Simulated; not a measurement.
# Simulated STM of Co monolayer on Al(111), started antiferromagnetic

Aim: Tersoff-Hamann images and vacuum spectra of Co monolayer on Al(111), started antiferromagnetic.

Main program and level: unnamed code; plane-wave DFT, PBE, built-in PAW, in the first sound run; inputs show where later runs differ.

This is a report of a sequence of runs, with most program output left out.

In doubt: warnings of the run leave room for a lower electronic state, so energies may not be the lowest and differences between runs may mislead.

## 1. Set-up

The cell holds 10 atoms: 8 Al and 2 Co. Cell: a = 5.728 Å, b = 2.864 Å, c = 26.353 Å, α = 90.0°, β = 90.0°, γ = 60.0°. Vacuum lies along c.

## 2. Relaxing the slab

The structure is relaxed first, because levels and dipoles at a surface follow the positions of the outer atoms.

Contents of input.yaml:

```yaml
crystal:
  lattice:
    - [5.7275649276, 0.0, 0.0]
    - [1.4318912319, 2.4801083646, 0.0]
    - [0.0, 0.0, 26.3530743609]
  atoms:
    - { symbol: Al, position: [0.33333333, 0.66666667, 0.3225430128] }
    - { symbol: Al, position: [0.83333333, 0.66666667, 0.3225430128] }
    - { symbol: Al, position: [0.0, 0.0, 0.4112715064] }
    - { symbol: Al, position: [0.5, 0.0, 0.4112715064] }
    - { symbol: Al, position: [0.16666667, 0.33333333, 0.5] }
    - { symbol: Al, position: [0.66666667, 0.33333333, 0.5] }
    - { symbol: Al, position: [0.33333333, 0.66666667, 0.5887284936] }
    - { symbol: Al, position: [0.83333333, 0.66666667, 0.5887284936] }
    - { symbol: Co, position: [0.0, 0.0, 0.6774569872], spin: 3.0 }
    - { symbol: Co, position: [0.5, 0.0, 0.6774569872], spin: -3.0 }
magnetization:
  spin_polarized: true
kpoints:
  mp_grid: { grid: [6, 11, 1] }
hamiltonian:
  xc: pbe
scf:
  occupations: { method: fermi_dirac, width: 0.1 }
  convergence: { dr2_threshold: 1.0e-08 }
efield:
  axis: 3
  dipole_correction: true
  ramp_position: 0.97
  ramp_width: 0.06
relax:
  f_tol: 0.015
  max_steps: 90
  constraints: [{ sites: [0, 1, 2, 3] }]
output:
  write_potential: true
  write_density: true
  volumetric_format: npy
```

Started as:

```bash
dft run input.yaml --threads 2 --pin off --max-ram 3072MiB --backend cpu --events-out ev --progress --plain --runs-dir out
```

It took 7.1 min on 2 threads of Arm Neoverse V2, shared host; peak memory 1.1 GiB.

Relaxation path:

```
step  energy less that of the first step (eV)  largest force component (eV/Å)
   1                                   0.0000                          1.2910
   2                                  -0.7615                          1.0365
   3                                  -1.0661                          0.3141
   4                                  -1.1317                          0.1707
   5                                  -1.1372                          0.1446
   6                                  -1.1467                          0.0057
```

The atoms that moved most (Å):

```csv
atom,dx,dy,dz,length
Co9,0.018,-0.003,-0.651,0.651
Co10,0.018,-0.003,-0.651,0.651
Al8,0.021,-0.004,-0.045,0.050
Al7,0.021,-0.004,-0.045,0.050
Al5,0.008,0.000,-0.046,0.046
Al6,0.008,0.000,-0.046,0.046
```

Numbers from this step:

- energy at zero smearing: -14549.5495 eV
- work function, upper face: 4.505 eV
- work function, lower face: 3.985 eV
- dipole along the normal: -0.04085 e·Å
- step between the vacuum levels: 0.5204 eV

Site moment by atom:

```
atom  site moment (μB)
 Al1             0.005
 Al2            -0.005
 Al3            -0.001
 Al4             0.001
 Al5            -0.004
 Al6             0.004
 Al7             0.009
 Al8            -0.009
 Co9             0.929
Co10            -0.929
```

The relaxation took 6 steps and lowered the energy by 1.1 eV; the largest force on the free atoms ends at 0.0057 eV/Å.

The work function of the upper face is 4.51 eV.

## 3. Band densities for the images

This step: plane-wave DFT, PBE, built-in PAW; Tersoff-Hamann images.

In the Tersoff-Hamann model the current follows the density of the states between the Fermi level and the bias, at the tip's place. That density is a faint tail, so the mesh is dense, empty bands are added and converged tightly, and narrow windows give the spectrum.

Contents of input.yaml:

```yaml
crystal:
  lattice:
    - [5.7275649276, 0.0, 0.0]
    - [1.4318912319, 2.4801083646, 0.0]
    - [0.0, 0.0, 26.3530743609]
  atoms:
    - { symbol: Al, position: [0.33333333, 0.66666667, 0.3225430128] }
    - { symbol: Al, position: [0.83333333, 0.66666667, 0.3225430128] }
    - { symbol: Al, position: [0.0, 0.0, 0.4112715064] }
    - { symbol: Al, position: [0.5, 0.0, 0.4112715064] }
    - { symbol: Al, position: [0.1680356217, 0.3333245826, 0.4982678525] }
    - { symbol: Al, position: [0.6680355502, 0.3333246564, 0.4982678865] }
    - { symbol: Al, position: [0.3373317434, 0.6651989272, 0.5870058354] }
    - { symbol: Al, position: [0.8373319308, 0.6651987346, 0.5870057366] }
    - { symbol: Co, position: [0.0034820277, -0.0010936956, 0.6527483585], spin: 3.0 }
    - { symbol: Co, position: [0.5034824101, -0.0010940805, 0.6527485158], spin: -3.0 }
magnetization:
  spin_polarized: true
kpoints:
  mp_grid: { grid: [12, 24, 1] }
hamiltonian:
  xc: pbe
scf:
  occupations: { method: fermi_dirac, width: 0.05 }
  convergence: { dr2_threshold: 1.0e-09 }
  n_extra_bands: 22
efield:
  axis: 3
  dipole_correction: true
  ramp_position: 0.97
  ramp_width: 0.06
output:
  band_densities:
    - { e_range: [-0.1, 0] }
    - { e_range: [-0.5, 0] }
    - { e_range: [-1.0, 0] }
    - { e_range: [0, 0.1] }
    - { e_range: [0, 0.5] }
    - { e_range: [0, 1.0] }
    - { e_range: [-2.0, -1.8] }
    - { e_range: [-1.8, -1.6] }
    - { e_range: [-1.6, -1.4] }
    - { e_range: [-1.4, -1.2] }
    - { e_range: [-1.2, -1.0] }
    - { e_range: [-1.0, -0.8] }
    - { e_range: [-0.8, -0.6] }
    - { e_range: [-0.6, -0.4] }
    - { e_range: [-0.4, -0.2] }
    - { e_range: [-0.2, 0.0] }
    - { e_range: [0.0, 0.2] }
    - { e_range: [0.2, 0.4] }
    - { e_range: [0.4, 0.6] }
    - { e_range: [0.6, 0.8] }
    - { e_range: [0.8, 1.0] }
    - { e_range: [1.0, 1.2] }
    - { e_range: [1.2, 1.4] }
    - { e_range: [1.4, 1.6] }
    - { e_range: [1.6, 1.8] }
    - { e_range: [1.8, 2.0] }
  band_residual_tolerance: 0.0001
  dos: { projected: true, e_range: [-5, 4] }
  write_potential: true
  write_density: true
  volumetric_format: npy
```

The job ended after 8.3 min (2 threads; peak memory 2.5 GiB).

This step gave:

- energy at zero smearing: -14549.5532 eV
- work function, upper face: 4.506 eV
- work function, lower face: 3.986 eV
- decay constant at -0.1 V: 1.131 Å⁻¹
- decay constant at -0.5 V: 1.152 Å⁻¹
- decay constant at -1 V: 1.177 Å⁻¹
- decay constant at +0.1 V: 1.164 Å⁻¹
- decay constant at +0.5 V: 1.079 Å⁻¹
- decay constant at +1 V: 1.010 Å⁻¹

Tip height over the top atom over a1 and a2. Constant current at the density 2.551e-05 e/Å^3, sample bias +0.1 V, tip polarisation 0.4 along the up spin.

Values in Å, 12 rows by 16 columns, each cell a mean:
```
3.051 3.044 3.020 2.987 2.961 2.967 2.995 3.028 3.052 3.051 3.032 3.004 2.981 2.985 3.008 3.035
3.041 3.040 3.021 2.991 2.963 2.962 2.985 3.017 3.044 3.048 3.033 3.006 2.977 2.974 2.992 3.019
3.025 3.030 3.016 2.991 2.963 2.959 2.976 3.005 3.033 3.041 3.030 3.006 2.974 2.964 2.976 3.001
3.004 3.011 3.005 2.986 2.963 2.956 2.968 2.992 3.019 3.029 3.023 3.003 2.975 2.960 2.964 2.982
2.988 2.995 2.991 2.978 2.961 2.957 2.967 2.986 3.009 3.019 3.016 3.001 2.977 2.963 2.962 2.973
2.979 2.982 2.978 2.969 2.959 2.960 2.971 2.986 3.003 3.011 3.009 2.999 2.982 2.971 2.968 2.972
2.982 2.976 2.968 2.960 2.958 2.966 2.980 2.994 3.005 3.007 3.004 2.996 2.988 2.984 2.984 2.985
2.995 2.981 2.966 2.956 2.957 2.971 2.990 3.005 3.013 3.010 3.003 2.996 2.992 2.995 3.000 3.002
3.012 2.994 2.972 2.956 2.957 2.975 2.999 3.018 3.025 3.019 3.007 2.996 2.995 3.004 3.015 3.020
3.033 3.013 2.985 2.962 2.957 2.977 3.006 3.029 3.039 3.031 3.013 2.997 2.994 3.008 3.025 3.037
3.046 3.029 3.000 2.970 2.958 2.976 3.006 3.034 3.048 3.041 3.021 2.999 2.992 3.005 3.027 3.044
3.053 3.040 3.012 2.979 2.960 2.973 3.004 3.035 3.053 3.048 3.028 3.002 2.987 2.997 3.021 3.044
```
Columns: a1 from 0 to 0.95; rows upwards: a2 from 0 to 0.95.

Tip height over the top atom over a1 and a2. Constant current at the density 6.461e-04 e/Å^3, sample bias +1 V, tip polarisation 0.4 along the up spin.

Ten even steps from '0' (2.975 Å) to '9' (3.041 Å):
```
87631013689986322357
77641002579986422346
66642001468986421235
56542001357886421134
45532000246776421123
34431000135665421012
23321000124555321011
12221000123444321001
11111000112333321111
11110011122333222111
11000111222222222221
21000112333322222332
21000123444322223333
32100124555432223444
53100124666532223455
64210125677643223566
65310125788753223567
76421125789864223567
87521024799975323467
87531014689985322467
```
Columns: a1 from 0 to 0.95; rows upwards: a2 from 0 to 0.95.

Tip height over the top atom over a1 and a2. Constant current at the density 3.159e-05 e/Å^3, sample bias -0.1 V.

Ten even steps from '_' (2.974 Å) to '@' (3.037 Å):
```
@@@@%%**--::..--++%%@@@@%%**--::..--++%%
@@@@%%**==::..::==##@@@@%%**==::..::==##
%%@@%%**==::....--**%%@@%%**==::....--**
##%%%%**==::__..::++##%%%%**==::__..::++
**####**==::____..--**####**==::____..--
==****++==::______::==****++==::______::
--==++++--::______..--==++++--::______..
::--====--::______..::--====--::______..
..::------::..______..::------::..______
..::::::::::....__....::::::::::....__..
....::::::::............::::::::........
::::........::::::::::::........::::::::
--::::......::--------::::......::------
==--::......::====++==--::......::====++
**==--::....--==++****==--::....--==++**
##**==::....--==**####**==::....--==**##
%%##++--::..--++**%%%%##++--::..--++**%%
@@%%**==::..::==##%%@@%%**==::..::==##%%
@@@@##++--..::==**@@@@@@##++--..::==**@@
@@@@%%++--::::--**%%@@@@%%++--::::--**%%
```
Columns: a1 from 0 to 0.95; rows upwards: a2 from 0 to 0.95.

Tip height over the top atom over a1 and a2. Constant current at the density 1.358e-04 e/Å^3, sample bias -0.5 V, tip polarisation 0.4 along the up spin.

Ten even steps from '0' (2.978 Å) to '9' (3.023 Å):
```
88765678876421001367
77766678986421001357
77766789986421000246
66666789987421000135
55666789997521000124
44556789997521000113
33445789997531000012
22345689997531000111
11234689997531000111
11123579997531001121
11113579997531011222
21112578997531012333
31112468997531012344
42112468987531013455
53212467887531013566
64323467887531013567
75433467876531013577
86543567876421013578
87654567876421012578
87655578876421002468
```
Columns: a1 from 0 to 0.95; rows upwards: a2 from 0 to 0.95.

Density over a1 and a2. Constant height 5 Å over the top atom, sample bias -0.1 V.

Ten even steps from '0' (3.41 × 1e-7 e/Å³) to '9' (3.43 × 1e-7 e/Å³):
```
78998655667899865566
78998645567899864556
78998533567899853356
78998522357899852235
68998511256899851125
68998510146899851014
57898510035789851003
56888620025688862002
46788631024678863102
46677642124677764212
45667753234566775323
56666765445666676544
66666666556666666655
67766676666776667666
78776676667877667666
78877677667887767766
78987777667898777766
78997766667899776666
78998766667899876666
78998766667899876666
```
Columns: a1 from 0 to 0.95; rows upwards: a2 from 0 to 0.95.

Table of local density of states 4 A over the top atom by energy, zero at the Fermi level; values in e/(Å³ eV):

```
energy (eV)  mean over the cell  over the first top atom  over the second top atom  over Co (atom 9)  over Al (atom 7)
      -1.90              6.4e-6                   6.5e-6                    6.5e-6            6.5e-6            6.4e-6
      -1.70              8.4e-6                   8.2e-6                    8.2e-6            8.2e-6            8.4e-6
      -1.50              1.7e-5                   1.7e-5                    1.7e-5            1.7e-5            1.8e-5
      -1.30              3.8e-5                   3.8e-5                    3.8e-5            3.8e-5            3.8e-5
      -1.10              2.8e-5                   2.7e-5                    2.7e-5            2.7e-5            2.8e-5
      -0.90              3.7e-5                   3.7e-5                    3.7e-5            3.7e-5            3.8e-5
      -0.70              4.6e-5                   4.5e-5                    4.5e-5            4.5e-5            4.6e-5
      -0.50              3.1e-5                   3.0e-5                    3.0e-5            3.0e-5            3.2e-5
      -0.30              2.3e-5                   2.2e-5                    2.2e-5            2.2e-5            2.3e-5
      -0.10              3.1e-5                   3.2e-5                    3.2e-5            3.2e-5            3.1e-5
      -0.05              3.4e-5                   3.4e-5                    3.4e-5            3.4e-5            3.3e-5
       0.05              2.6e-5                   2.7e-5                    2.7e-5            2.7e-5            2.5e-5
       0.10              3.0e-5                   3.1e-5                    3.1e-5            3.1e-5            2.9e-5
       0.30              7.3e-5                   7.5e-5                    7.5e-5            7.5e-5            7.3e-5
       0.50              1.1e-4                   1.1e-4                    1.1e-4            1.1e-4            1.0e-4
       0.70              1.2e-4                   1.2e-4                    1.2e-4            1.2e-4            1.1e-4
       0.90              1.2e-4                   1.2e-4                    1.2e-4            1.2e-4            1.2e-4
       1.10              1.8e-4                   1.9e-4                    1.9e-4            1.9e-4            1.8e-4
       1.30              1.8e-4                   1.8e-4                    1.8e-4            1.8e-4            1.7e-4
       1.50              1.3e-4                   1.3e-4                    1.3e-4            1.3e-4            1.2e-4
       1.70              2.8e-4                   2.8e-4                    2.8e-4            2.8e-4            2.7e-4
       1.90              1.5e-4                   1.5e-4                    1.5e-4            1.5e-4            1.5e-4
```

Table of spin polarisation of the vacuum states at 4 A by energy, zero at the Fermi level:

| energy (eV) | mean over the cell | over the first top atom | over the second top atom | over Co (atom 9) | over Al (atom 7) |
| --- | --- | --- | --- | --- | --- |
| -1.90 | 1.2e-5 | -0.0835 | 0.0835 | -0.0835 | 0.146 |
| -1.70 | 9.1e-6 | -0.136 | 0.136 | -0.136 | 0.181 |
| -1.50 | 1.4e-6 | 0.186 | -0.186 | 0.186 | -0.0835 |
| -1.30 | -3.6e-6 | 0.326 | -0.326 | 0.326 | -0.198 |
| -1.10 | -2.5e-6 | 0.121 | -0.121 | 0.121 | -0.0436 |
| -0.90 | -2.6e-6 | 0.0797 | -0.0797 | 0.0797 | 0.0153 |
| -0.70 | 2.3e-6 | 0.131 | -0.131 | 0.131 | 0.0251 |
| -0.50 | 1.5e-5 | 0.117 | -0.117 | 0.117 | 0.0439 |
| -0.30 | -3.4e-6 | 0.111 | -0.111 | 0.111 | 0.0992 |
| -0.10 | -5.6e-6 | -0.0486 | 0.0486 | -0.0486 | -0.0211 |
| -0.05 | -4.1e-6 | -0.0798 | 0.0798 | -0.0798 | 0.0120 |
| 0.05 | -2.9e-6 | 0.0152 | -0.0152 | 0.0152 | -0.0234 |
| 0.10 | -1.5e-6 | 0.0396 | -0.0396 | 0.0396 | -0.0285 |
| 0.30 | -7.6e-7 | 0.0473 | -0.0473 | 0.0473 | -0.0461 |
| 0.50 | -3.1e-6 | -0.0335 | 0.0335 | -0.0335 | -0.0137 |
| 0.70 | -1.3e-6 | -0.0411 | 0.0411 | -0.0411 | 0.0225 |
| 0.90 | -3.9e-6 | -0.0191 | 0.0191 | -0.0191 | -4.9e-4 |
| 1.10 | -1.6e-6 | 0.00205 | -0.00205 | 0.00205 | -0.00550 |
| 1.30 | 1.3e-6 | -0.00865 | 0.00866 | -0.00865 | -0.00802 |
| 1.50 | -2.0e-6 | -0.0675 | 0.0675 | -0.0675 | 0.0513 |
| 1.70 | 1.1e-6 | -0.0550 | 0.0550 | -0.0550 | 0.0291 |
| 1.90 | 2.4e-7 | -0.0798 | 0.0798 | -0.0798 | 0.0429 |

States from -1 to 0 eV. Table of planar mean of the window's density by height over the top atom:

| height over the top atom (Å) | planar mean of the window's density (e/Å³) |
| --- | --- |
| 1.50 | 0.0113 |
| 1.75 | 0.00632 |
| 2.00 | 0.00351 |
| 2.25 | 0.00196 |
| 2.50 | 0.00110 |
| 2.75 | 6.2e-4 |
| 3.00 | 3.5e-4 |
| 3.25 | 1.9e-4 |
| 3.50 | 1.1e-4 |
| 3.75 | 6.1e-5 |
| 4.00 | 3.4e-5 |
| 4.25 | 1.9e-5 |
| 4.50 | 1.0e-5 |
| 4.75 | 5.7e-6 |
| 5.00 | 3.1e-6 |
| 5.25 | 1.7e-6 |
| 5.50 | 9.5e-7 |
| 5.75 | 5.2e-7 |
| 6.00 | 2.8e-7 |
| 6.25 | 1.6e-7 |
| 6.50 | 8.6e-8 |
| 6.75 | 4.7e-8 |
| 7.00 | 2.6e-8 |
| 7.25 | 1.4e-8 |

Projected DOS per atom over height of the atomic layer and energy from the Fermi level. Layers: Al2 Al2 Al2 Al2 Co2 from below.

Ten even steps from '0' (0.11 states/eV) to '9' (3.94 states/eV), each cell a mean:
```
00000
11000
11000
00000
00000
10111
00000
00001
10003
10004
00007
00009
00009
00007
00006
00003
00001
00011
00000
00000
00000
00000
```
Columns: height of the atomic layer (Å) from 8.5 to 17.2 (not evenly spaced); rows upwards: energy from the Fermi level (eV) from -4.97 to 3.92.

Site moment by atom:

```csv
atom,site moment (μB)
Al1,0.007
Al2,-0.007
Al3,-0.001
Al4,0.001
Al5,-0.003
Al6,0.003
Al7,0.009
Al8,-0.009
Co9,0.985
Co10,-0.985
```

Spin density in the ca plane at fractional y = 0.000, with atoms of Al and Co within 0.2 Å of it.

Values in units of 1e-1 e/Å³, 8 rows by 16 columns, each cell a mean:
```
 0.0  0.0  0.0  0.0  0.0  0.0  0.0 -0.1  1.7  4.7  0.1  0.0  0.0  0.0  0.0  0.0
 0.0  0.0  0.0  0.0  0.0  0.0  0.0 -0.1  0.0  0.2  0.0  0.0  0.0  0.0  0.0  0.0
 0.0  0.0  0.0  0.0  0.0  0.0  0.0  0.1 -0.2 -0.5  0.0  0.0  0.0  0.0  0.0  0.0
 0.0  0.0  0.0  0.0  0.0  0.0  0.0  0.1 -3.8 -9.5 -0.2  0.0  0.0  0.0  0.0  0.0
 0.0  0.0  0.0  0.0  0.0  0.0  0.0  0.1 -1.8 -4.9 -0.1  0.0  0.0  0.0  0.0  0.0
 0.0  0.0  0.0  0.0  0.0  0.0  0.0  0.1  0.0 -0.1  0.0  0.0  0.0  0.0  0.0  0.0
 0.0  0.0  0.0  0.0  0.0  0.0  0.0 -0.1  0.2  0.5  0.0  0.0  0.0  0.0  0.0  0.0
 0.0  0.0  0.0  0.0  0.0  0.0  0.0 -0.1  3.9  9.7  0.2  0.0  0.0  0.0  0.0  0.0
```
Columns run along c (16.0 Å, from fractional 0.32 to 0.92 of the cell), rows up along a (5.7 Å). Atoms in or near the plane, at fractional coordinates: Al at (0.41, 0.00), Al at (0.41, 0.50), Co at (0.65, 0.00), Co at (0.65, 0.50).

Band density in the ca plane at fractional y = 0.000, with atoms of Al and Co within 0.2 Å of it.

Values in Å⁻³, 8 rows by 16 columns, each cell a mean:
```
0.00 0.00 0.00 0.00 0.00 0.00 0.00 0.00 0.03 0.06 0.00 0.00 0.00 0.00 0.00 0.00
0.00 0.00 0.00 0.00 0.00 0.00 0.00 0.00 0.00 0.00 0.00 0.00 0.00 0.00 0.00 0.00
0.00 0.00 0.00 0.00 0.00 0.00 0.00 0.00 0.00 0.01 0.00 0.00 0.00 0.00 0.00 0.00
0.00 0.00 0.00 0.00 0.00 0.00 0.00 0.00 0.05 0.14 0.00 0.00 0.00 0.00 0.00 0.00
0.00 0.00 0.00 0.00 0.00 0.00 0.00 0.00 0.03 0.07 0.00 0.00 0.00 0.00 0.00 0.00
0.00 0.00 0.00 0.00 0.00 0.00 0.00 0.00 0.00 0.00 0.00 0.00 0.00 0.00 0.00 0.00
0.00 0.00 0.00 0.00 0.00 0.00 0.00 0.00 0.00 0.01 0.00 0.00 0.00 0.00 0.00 0.00
0.00 0.00 0.00 0.00 0.00 0.00 0.00 0.00 0.05 0.15 0.00 0.00 0.00 0.00 0.00 0.00
```
Columns run along c (16.0 Å, from fractional 0.32 to 0.92 of the cell), rows up along a (5.7 Å). Atoms in or near the plane, at fractional coordinates: Al at (0.41, 0.00), Al at (0.41, 0.50), Co at (0.65, 0.00), Co at (0.65, 0.50).

(Part 1 of 2 ends here.)

[Logs are printed without paths, hosts, clocks, repeated set-up lines and the standing remarks that a program may print on its own settings, such as how far it seeks lower states.]

[Hosts, paths, dates, database ids (printed as entryN), source tags and the programs' standing remarks are cut or masked in the printed files.]
